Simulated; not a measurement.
## SnTeS monolayer, Janus: optical mode 5 E to A'' single part against strain, fitted and tested on a withheld row

System: SnTeS monolayer, Janus, 1 Sn, 1 S and 1 Te in the cell.

Method: DFT PBE, scalar-relativistic, plane waves, PAW; PAW set soft_1. Settings shared by all rows: cutoff 420 eV. The width is clamped, so the contraction across the strain that a free sheet shows is left out. These are harmonic frequencies at zero temperature: anharmonic shifts, linewidths and thermal expansion are left out. Spin-orbit coupling is left out, which can matter for the heavy elements here. The starting cell was built on a prototype and not taken from a measurement. Only the zone centre was solved, so an instability at another wavevector cannot show here.

Optical modes are counted from below at rest and tracked from member to member by their patterns, and modes that stay within 0.3 cm⁻¹ of each other stand once; the cell is clamped and the atoms are relaxed; all runs use 12×12×1 k points and Methfessel-Paxton smearing of 0.2 eV.

The table, with one value held back:

| strain (%) | optical mode 5 E to A'' single part (cm⁻¹) |
| --- | --- |
| -3 | 163.01 |
| -2 | ? |
| -1 | 160.09 |
| 0 | 158.83 |
| 1 | 157.79 |
| 2 | 157.12 |
| 3 | 157.09 |
| 4 | 157.91 |
| 5 | 159.57 |

Q: What optical mode 5 E to A'' single part should the row at strain = -2 % hold? Fit a suitable law to the other rows.

**Law.** A mode that keeps its pattern shifts smoothly with strain, linearly at first; a cubic holds the slope and its change. In symbols, ω = c0 + c1 x + c2 x² + c3 x³, x in %, with optical mode 5 E to A'' single part in cm⁻¹.

**Fit.** Least squares on 8 rows gives c0 = 158.802, c1 = -1.2211, c2 = 0.14038 and c3 = 0.026927.

```csv
strain (%),computed,fit,computed − fit
-3,163.01,163.002,0.008
-1,160.09,160.137,-0.047
0,158.83,158.802,0.028
1,157.79,157.748,0.042
2,157.12,157.137,-0.017
3,157.09,157.129,-0.039
4,157.91,157.887,0.023
5,159.57,159.572,-0.002
```

At zero strain the mode shifts by -1.22 cm⁻¹, or -0.769 %, for each percent of strain.

**Prediction.** At strain = -2 % the law predicts 161.590 cm⁻¹. The computed value is 161.48 cm⁻¹, 0.110 below the prediction (0.1 % of it). The row lies between fitted rows, so this is an interpolation. The miss is 3.7 times the rms residual of the fit, 0.030.

Wall times in the study that this comes from, which may hold more runs than are used here (PBE, SnTeS, 3 atoms, cutoff 420 eV), all on 8 threads of Arm Neoverse N1, shared host:

| run | k-mesh | runs | wall time |
| --- | --- | --- | --- |
| cell relaxation | 6×6×1 | 1 | 14 s |
| cell relaxation | 12×12×1 | 2 | 24 to 27 s each |
| DFPT phonons | 12×12×1 | 9 | 89 s to 2.1 min each |
| relaxation of atoms | 12×12×1 | 8 | 40 to 61 s each |

[Logs are printed without paths, hosts, clocks, repeated set-up lines and the standing remarks that a program may print on its own settings, such as how far it seeks lower states.]

[Hosts, paths, dates, database ids (printed as entryN), source tags and the programs' standing remarks are cut or masked in the printed files.]
